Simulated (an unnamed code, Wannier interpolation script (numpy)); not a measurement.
# Spin Hall response of 2H NiSe2 monolayer, part 2 of 2

Wanted: a Wannier model of 2H NiSe2 monolayer with spin–orbit coupling and its spin Hall conductivity.

unnamed code; PBE, plane waves, spinors with spin–orbit coupling; Wannier interpolation.

So far. Step 5 (Topological invariants): The lowest 50 bands and the next ones touch, or come too close for this mesh to tell, so no index of the whole zone is read. Step 6 (Wannier functions): The run wrote the overlaps, projections and energies for the next step.

## 7. Berry-phase sums

Level of this step: Wannier interpolation of PBE plane-wave DFT on spinors with spin-orbit coupling, PAW potentials; rigid bands, intrinsic parts (Wannier interpolation script (numpy)).

Now the model is summed over the zone. Several meshes show the convergence; the finer ones use the symmetry of the state to skip equivalent points.

A script picks the subspace from the projections, lowers the spread by a short descent, and takes spin and orbital operators from the orthonormalised projections. Pairs of states closer than 0.02 eV are damped in the spin and orbital sums (the key broadening serves the optics alone). Meshes are rounded to multiples of the Wannier mesh, and the results are averaged over the point group, which imposes its zeros and equalities. The tops of the windows are set anew from the energies on the Wannier mesh. The cell holds 16.2 Å along the normal, vacuum included. Logs give S/cm of that cell; tables and results give the sheet's conductance, and components with a current or field along the normal have no meaning.

Input file berry.in:

```
seed = w
model = projections
fermi_energy = 0.67794
temperature = 100
threads = 4
electrons = 22
meshes = 55 55 1  115 115 1  170 170 1
reduce_mesh = true
outer_window = -15.07 10.76
frozen_window = -15.07 3.68
subspace_iterations = 15
spread_steps = 150
start = atomic
broadening = 0.1
plane = -0.5 -0.5 -0.0  1 0 0  0 1 0
plane_points = 61
node_window = 0.2
node_mesh = 14
bands_file = bands.tsv
path = 0 0 0  0.5 0 0  0.33333333 0.33333333 0  0 0 0
check_window = 1.5
```

Launch:

```bash
> python berry.py berry.in
```

Log:

```text
Wannier interpolation of Berry-phase quantities

 bands 75, functions 28, k-points 25 (5 5 1), neighbours 8
 states in the outer window: 44 to 46; frozen: 26 to 26
 subspace: Omega_I = 29.4977 A^2 after 15 iterations; least singular value of the projections 3.88e-01; spread descent 97 steps; share on the trial orbitals 0.9880
 total spread 35.5413 A^2
   n      centre (A)                     spread (A^2)
   1    0.0000   -0.0004    8.0800     3.4981
   2    0.0000   -0.0004    8.0800     3.4981
   3    0.0000    0.0003    8.0800     0.5262
   4    0.0000    0.0003    8.0800     0.5262
   5    0.0000   -0.0061    8.0800     0.5020
   6    0.0000   -0.0061    8.0800     0.5020
[...]
sums are averaged over 24 operations of the point group (12 with time reversal)
 Fermi level of the model for 22 electrons at 100 K: 0.7247 eV (+47 meV from the typed one)

 bands on the path within 1.5 eV of the Fermi level: miss against the run's own, r.m.s. 9.3 meV, largest 34 meV (704 levels)
 model ready after 3 s

 anomalous Hall conductivity at the Fermi level (S/cm)
   mesh            T = 0: yz          zx          xy    |  T: yz          zx          xy       seconds   points summed
   55   55    1          0.0         0.0         0.0  |         0.0         0.0         0.0       1.2      3025
  115  115    1          0.0         0.0         0.0  |         0.0         0.0         0.0       0.6      1400
  170  170    1          0.0         0.0         0.0  |         0.0         0.0         0.0       1.1      2850
 mesh 55 55 1: spin Hall z:xy x:yz y:zx     165.7      -3.9      38.3; orbital     691.5    -144.1    -124.9; Nernst   0.000   0.000   0.000
 mesh 115 115 1: spin Hall z:xy x:yz y:zx     169.6      -3.9      40.7; orbital     691.5    -143.9    -123.4; Nernst   0.000   0.000   0.000
 mesh 170 170 1: spin Hall z:xy x:yz y:zx     170.4      -4.0      41.0; orbital     691.8    -143.9    -123.5; Nernst   0.000   0.000   0.000
 largest part removed by the averaging on the shifted mesh 55 55 1 (noise of model and mesh): ahc 1, shc 3, ohc 6

 at the Fermi level, T = 100 K: states below 22.000, density of states 3.031 /eV a cell
[...]
plasma energies xx yy zz (eV):    2.318    2.318    0.000
[...]
spin Hall conductivity ((hbar/e) S/cm); rows current, columns field
   x         0.0        0.0        0.0
             0.0        0.0       -4.0
             0.0      -41.0        0.0
   y         0.0        0.0        4.0
             0.0        0.0        0.0
            41.0        0.0        0.0
   z         0.0      170.4        0.0
          -170.4        0.0        0.0
             0.0        0.0        0.0
 orbital (atom-centred) Hall conductivity ((hbar/e) S/cm); rows current, columns field
   x         0.0        0.0        0.0
             0.0        0.0     -143.9
             0.0      123.5        0.0
   y         0.0        0.0      143.9
             0.0        0.0        0.0
          -123.5        0.0        0.0
   z         0.0      691.8        0.0
          -691.8        0.0        0.0
             0.0        0.0        0.0
[...]
curvature map on 61 x 61 points: largest |Omega| x y z (A^2)        0.0        0.0       49.5

 touching points of neighbouring bands within 0.2 eV: 3 found (0 s; the search isn't exhaustive)
    k (fractional)              lower band  E-EF (eV)  Chern number
   0.0038   0.0831   0.0000       19       0.137 line or unresolved
  -0.1450   0.1468   0.0000       21       0.041 line or unresolved
   0.1494  -0.1514   0.0000       21       0.016 line or unresolved

 done after 8 s
```

Wall time 8.6 s (4 threads of Arm Neoverse V1, shared host); peak memory 0.15 GiB.

Counting electrons on the dense mesh moves the Fermi energy by +47 meV from the typed one; the mesh and smearing of the self-consistent run and the miss of the model all enter. All sums of the script use the moved value.

The model follows the run's bands within 1.5 eV of the Fermi energy to 9.3 meV r.m.s. and 34 meV at worst, inside the 50 and 400 meV that were set as limits.

Wannier model against the run's bands. Electronic bands along the path, in eV, zero at the Fermi level of the self-consistent run; # counts the bands kept:

| point | #15 | #16 | #17 | #18 | #19 | #20 | #21 | #22 |
| --- | --- | --- | --- | --- | --- | --- | --- | --- |
| Γ | 0.55 | 0.55 | 0.65 | 0.65 | 0.74 | 0.74 | 1.06 | 1.06 |
| 0.53 of the way | -1.00 | -1.00 | -0.56 | -0.55 | 0.35 | 0.35 | 0.95 | 0.95 |
| M | -1.64 | -1.64 | -1.33 | -1.33 | 0.93 | 0.93 | 1.25 | 1.25 |
| 0.53 of the way | -1.97 | -1.88 | -1.17 | -1.02 | 0.21 | 0.24 | 1.33 | 1.35 |
| K | -2.13 | -2.00 | -1.12 | -0.95 | -0.14 | -0.12 | 1.42 | 1.44 |
| 0.53 of the way | -1.04 | -0.99 | -0.75 | -0.69 | 0.12 | 0.19 | 0.86 | 0.87 |
| Γ | 0.55 | 0.55 | 0.65 | 0.65 | 0.74 | 0.74 | 1.06 | 1.06 |

The same for DFT:

| point | #15 | #16 | #17 | #18 | #19 | #20 | #21 | #22 |
| --- | --- | --- | --- | --- | --- | --- | --- | --- |
| Γ | 0.55 | 0.55 | 0.65 | 0.65 | 0.74 | 0.74 | 1.06 | 1.06 |
| M | -1.64 | -1.64 | -1.33 | -1.33 | 0.95 | 0.95 | 1.25 | 1.25 |
| K | -2.13 | -2.00 | -1.11 | -0.94 | -0.13 | -0.10 | 1.42 | 1.44 |
| Γ | 0.55 | 0.55 | 0.65 | 0.65 | 0.74 | 0.74 | 1.06 | 1.06 |

On the meshes from coarse to fine the spin Hall component z:xy at 100 K reads 0.691, 0.707 and 0.711 (hbar/e) e²/h. The last step changes it by under 1 %, so at the Fermi energy the sum has settled for this model.

T = 100 K, mesh [170, 170, 1]. Spin Hall conductivity, z:xy against shift of the Fermi energy, zero at the neutral filling:

| shift of the Fermi energy (eV) | spin Hall conductivity, z:xy ((hbar/e) e²/h) |
| --- | --- |
| -1.50 | 0.307 |
| -1.35 | 0.196 |
| -1.20 | 0.027 |
| -1.05 | -0.017 |
| -0.95 | -0.012 |
| -0.80 | 0.092 |
| -0.65 | 0.121 |
| -0.50 | 0.14 |
| -0.35 | 0.14 |
| -0.20 | 0.187 |
| -0.05 | 0.611 |
| 0.00 | 0.711 |
| 0.05 | 0.676 |
| 0.20 | 0.745 |
| 0.35 | 0.841 |
| 0.50 | 1.07 |
| 0.65 | 0.944 |
| 0.80 | 0.999 |
| 0.95 | 0.161 |
| 1.05 | 0.013 |
| 1.20 | -0.004 |
| 1.35 | -0.012 |
| 1.50 | -0.006 |

Sign(Ω) log10(1 + |Ω|/Å²), Ω along z of the filled states over k along [1.0, 0.0, 0.0] and k along [0.0, 1.0, 0.0].

Values, 12 rows by 16 columns, each cell a mean:
```
-0.06  0.18  0.38  0.55  0.61  0.52  0.33  0.13 -0.13 -0.32 -0.48 -0.51 -0.43 -0.47 -0.37 -0.22
-0.34 -0.15  0.10  0.32  0.47  0.47  0.31  0.11 -0.12 -0.33 -0.47 -0.43 -0.33 -0.32 -0.42 -0.43
-0.56 -0.41 -0.15  0.04 -0.14 -0.44 -0.32 -0.06 -0.07 -0.32 -0.53 -0.52 -0.34 -0.31 -0.31 -0.48
-0.60 -0.58 -0.28  0.33  0.13 -0.27 -0.54 -0.31  0.29  0.18 -0.39 -0.60 -0.53 -0.44 -0.41 -0.52
-0.43 -0.44 -0.25  0.58  0.16  0.58 -0.32 -0.21  0.24  0.53  0.51 -0.24 -0.43 -0.41 -0.38 -0.40
-0.18 -0.18 -0.12  0.19  0.14  0.60 -0.03 -0.04  0.11  0.40  0.23  0.23 -0.11 -0.14 -0.14 -0.16
 0.16  0.14  0.14  0.11 -0.23 -0.23 -0.40 -0.11  0.04  0.03 -0.60 -0.14 -0.19  0.12  0.18  0.18
 0.40  0.38  0.41  0.43  0.24 -0.51 -0.53 -0.24  0.21  0.32 -0.58 -0.16 -0.58  0.25  0.44  0.43
 0.52  0.41  0.44  0.53  0.60  0.39 -0.18 -0.29  0.31  0.54  0.27 -0.13 -0.33  0.28  0.58  0.60
 0.48  0.31  0.31  0.34  0.52  0.53  0.32  0.07  0.06  0.32  0.44  0.14 -0.04  0.15  0.41  0.56
 0.43  0.42  0.32  0.33  0.43  0.47  0.33  0.12 -0.11 -0.31 -0.47 -0.47 -0.32 -0.10  0.15  0.34
 0.22  0.37  0.47  0.43  0.51  0.48  0.32  0.13 -0.13 -0.33 -0.52 -0.61 -0.55 -0.38 -0.18  0.06
```
Columns: k along [1.0, 0.0, 0.0] from -0.5 to 0.5; rows upwards: k along [0.0, 1.0, 0.0] from -0.5 to 0.5.

## 8. Another try

One choice of the model is changed to see whether the results hang on it: neither subspace iterations nor spread descent (projections alone).

Input file berry.in:

```
seed = w
model = projections
fermi_energy = 0.67794
temperature = 100
threads = 4
electrons = 22
meshes = 55 55 1  115 115 1
reduce_mesh = true
outer_window = -15.07 10.76
frozen_window = -15.07 3.68
start = atomic
broadening = 0.1
spread_steps = 0
subspace_iterations = 0
bands_file = bands.tsv
path = 0 0 0  0.5 0 0  0.33333333 0.33333333 0  0 0 0
check_window = 1.5
```

Launch:

```bash
> python berry.py berry.in
```

Log:

```text
Wannier interpolation of Berry-phase quantities

 bands 75, functions 28, k-points 25 (5 5 1), neighbours 8
 states in the outer window: 44 to 46; frozen: 26 to 26
 subspace: Omega_I = 30.4718 A^2 [...]; least singular value of the projections 3.93e-01; [...]; share on the trial orbitals 0.9920
 total spread 41.0783 A^2
   n      centre (A)                     spread (A^2)
   1    0.0000    0.0000    8.0800     3.9250
   2    0.0000    0.0000    8.0800     3.9250
   3    0.0000    0.0000    8.0800     0.5388
   4    0.0000    0.0000    8.0800     0.5388
   5    0.0000   -0.0045    8.0800     0.4842
   6    0.0000   -0.0045    8.0800     0.4842
[...]
sums are averaged over 24 operations of the point group (12 with time reversal)
 Fermi level of the model for 22 electrons at 100 K: 0.7242 eV (+46 meV from the typed one)

 bands on the path within 1.5 eV of the Fermi level: miss against the run's own, r.m.s. 12.4 meV, largest 42 meV (704 levels)
 model ready after 1 s

 anomalous Hall conductivity at the Fermi level (S/cm)
   mesh            T = 0: yz          zx          xy    |  T: yz          zx          xy       seconds   points summed
   55   55    1          0.0         0.0         0.0  |         0.0         0.0         0.0       1.2      3025
  115  115    1          0.0         0.0         0.0  |         0.0         0.0         0.0       0.6      1400
 mesh 55 55 1: spin Hall z:xy x:yz y:zx     167.1      -3.1      38.9; orbital     699.9    -185.0    -114.6; Nernst   0.000   0.000   0.000
 mesh 115 115 1: spin Hall z:xy x:yz y:zx     169.4      -3.3      39.8; orbital     698.8    -184.5    -114.4; Nernst   0.000   0.000   0.000
 largest part removed by the averaging on the shifted mesh 55 55 1 (noise of model and mesh): ahc 1, shc 1, ohc 3

 at the Fermi level, T = 100 K: states below 22.003, density of states 3.108 /eV a cell
[...]
plasma energies xx yy zz (eV):    2.296    2.296    0.000
[...]
spin Hall conductivity ((hbar/e) S/cm); rows current, columns field
   x         0.0        0.0        0.0
             0.0        0.0       -3.3
             0.0      -39.8        0.0
   y         0.0        0.0        3.3
             0.0        0.0        0.0
            39.8        0.0        0.0
   z         0.0      169.4        0.0
          -169.4        0.0        0.0
             0.0        0.0        0.0
 orbital (atom-centred) Hall conductivity ((hbar/e) S/cm); rows current, columns field
   x         0.0        0.0        0.0
             0.0        0.0     -184.5
             0.0      114.4        0.0
   y         0.0        0.0      184.5
             0.0        0.0        0.0
          -114.4        0.0        0.0
   z         0.0      698.8        0.0
          -698.8        0.0        0.0
             0.0        0.0        0.0
[...]
done after 2 s
```

Elapsed: 2.9 s, on 4 threads; peak memory 0.14 GiB.

Read from the output:

| Quantity | Value |
| --- | --- |
| gauge-invariant spread | 30.47 Å² |
| miss along the path near the Fermi energy, r.m.s. | 0.01239 eV |
| miss along the path near the Fermi energy, largest | 0.04157 eV |
| total spread | 41.08 Å² |

On the same mesh the spin Hall value goes from 0.707 to 0.707 (hbar/e) e²/h, a change of 0.065 %, so on this mesh it hardly hangs on this choice.

## 9. A variant

One choice of the model is changed to see whether the results hang on it: no averaging over the point group.

Input file berry.in:

```
seed = w
model = projections
fermi_energy = 0.67794
temperature = 100
threads = 4
electrons = 22
meshes = 55 55 1
outer_window = -15.07 10.76
frozen_window = -15.07 3.68
subspace_iterations = 15
spread_steps = 150
start = atomic
broadening = 0.1
symmetrise = false
reduce_mesh = false
bands_file = bands.tsv
path = 0 0 0  0.5 0 0  0.33333333 0.33333333 0  0 0 0
check_window = 1.5
```

Launch:

```bash
> python berry.py berry.in
```

Log:

```text
Wannier interpolation of Berry-phase quantities

 bands 75, functions 28, k-points 25 (5 5 1), neighbours 8
 states in the outer window: 44 to 46; frozen: 26 to 26
 subspace: Omega_I = 29.4977 A^2 after 15 iterations; least singular value of the projections 3.88e-01; spread descent 97 steps; share on the trial orbitals 0.9880
 total spread 35.5413 A^2
   n      centre (A)                     spread (A^2)
   1    0.0000   -0.0004    8.0800     3.4981
   2    0.0000   -0.0004    8.0800     3.4981
   3    0.0000    0.0003    8.0800     0.5262
   4    0.0000    0.0003    8.0800     0.5262
   5    0.0000   -0.0061    8.0800     0.5020
   6    0.0000   -0.0061    8.0800     0.5020
[...]
sums are averaged over 1 operations of the point group (0 with time reversal)
 Fermi level of the model for 22 electrons at 100 K: 0.7242 eV (+46 meV from the typed one)

 bands on the path within 1.5 eV of the Fermi level: miss against the run's own, r.m.s. 9.3 meV, largest 34 meV (704 levels)
 model ready after 3 s

 anomalous Hall conductivity at the Fermi level (S/cm)
   mesh            T = 0: yz          zx          xy    |  T: yz          zx          xy       seconds   points summed
   55   55    1          0.0         0.0        -2.1  |         0.0         0.0        -1.1       1.2      3025
 mesh 55 55 1: spin Hall z:xy x:yz y:zx     164.0      -4.0      38.1; orbital     694.7    -145.7    -128.9; Nernst   0.000   0.000  -0.032
 largest part removed by the averaging on the shifted mesh 55 55 1 (noise of model and mesh): ahc 0, shc 0, ohc 0

 at the Fermi level, T = 100 K: states below 22.002, density of states 3.138 /eV a cell
 anomalous Nernst conductivity yz zx xy (A/(m K)):     0.000     0.000    -0.032
 plasma energies xx yy zz (eV):    2.440    2.325    0.000
 spin moment of the model (muB):    0.000    0.000    0.001
 orbital moment about the atoms (muB):   0.0000   0.0000  -0.0001
 spin Hall conductivity ((hbar/e) S/cm); rows current, columns field
   x         0.0        0.0        0.2
             0.0        0.0       -4.0
             1.7      -38.9        0.0
   y         0.0        0.0        3.9
             0.0        0.0       -0.1
            38.1       -1.9        0.0
   z         2.0      164.0        0.0
          -168.0       -2.9        0.0
             0.0        0.0        0.0
 orbital (atom-centred) Hall conductivity ((hbar/e) S/cm); rows current, columns field
   x         0.0        0.0        0.1
             0.0        0.0     -145.7
             4.7      123.6        0.0
   y         0.0        0.0      143.3
             0.0        0.0        0.0
          -128.9       -5.6        0.0
   z         0.6      694.7        0.0
          -688.3       -0.7        0.0
             0.0        0.0       -0.1
 Berry curvature dipole D_ab:   0.0000   0.0000  -0.0182   0.0000   0.0000   0.0273   0.0000   0.0000   0.0000

[...]
done after 5 s
```

Run time: 4.9 s. Hardware: 4 threads; peak memory 0.14 GiB.

This step gave:

* gauge-invariant spread: 29.50 Å²
* miss along the path near the Fermi energy, r.m.s.: 0.009324 eV
* miss along the path near the Fermi energy, largest: 0.03422 eV
* total spread: 35.54 Å²

On the same mesh the spin Hall value goes from 0.691 to 0.684 (hbar/e) e²/h, a change of 1.0 %, so on this mesh it hardly hangs on this choice.

## 10. Size in conductance quanta

The log gives 170.4 (ħ/e) × S/cm for a cell 16.16 Å high. A sheet's conductance is that value times the height: 170.4 S/cm × 16.16×10⁻⁸ cm = 2.754×10⁻⁵ S. One quantum is e²/h = 3.874×10⁻⁵ S, so the sheet carries 0.711 (ħ/e) × e²/h, whatever the vacuum.

## 11. Results

| Property | Result |
| --- | --- |
| spin Hall conductivity z:xy (spin:current,field) at 100 K | 0.711 (hbar/e) e²/h |
| orbital Hall conductivity z:xy at 100 K, atom-centred L of all projected shells | 2.89 (hbar/e) e²/h |
| Wannier functions | 28, miss along the path 9.3 meV r.m.s. near the Fermi energy |

What this shows: The spin Hall conductivity z:xy is 0.711 (hbar/e) e²/h. Within ±1.0 eV this spin Hall component is largest in size, about 1.1, with the Fermi energy shifted by 0.45 eV; away from zero shift the mesh wasn't checked. The curvature on the map reaches about 50 Å². Only the intrinsic part is computed; wherever there are carriers, scattering adds side-jump and skew parts of either sign.

[Logs and program files are shortened in this print: banners, set-up blocks, solver, clock and traceback lines can be left out without a mark of their own.]

[Logs are printed without paths, hosts, clocks, repeated set-up lines and the standing remarks that a program may print on its own settings, such as how far it seeks lower states.]

[Hosts, paths, dates, database ids (printed as entryN), source tags and the programs' standing remarks are cut or masked in the printed files.]

[Where a cell is said to come from a database of computed structures, the database is the Materials Project.]

[Lattice constants of own cells that a recipe calls measured were typed without a cited source.]
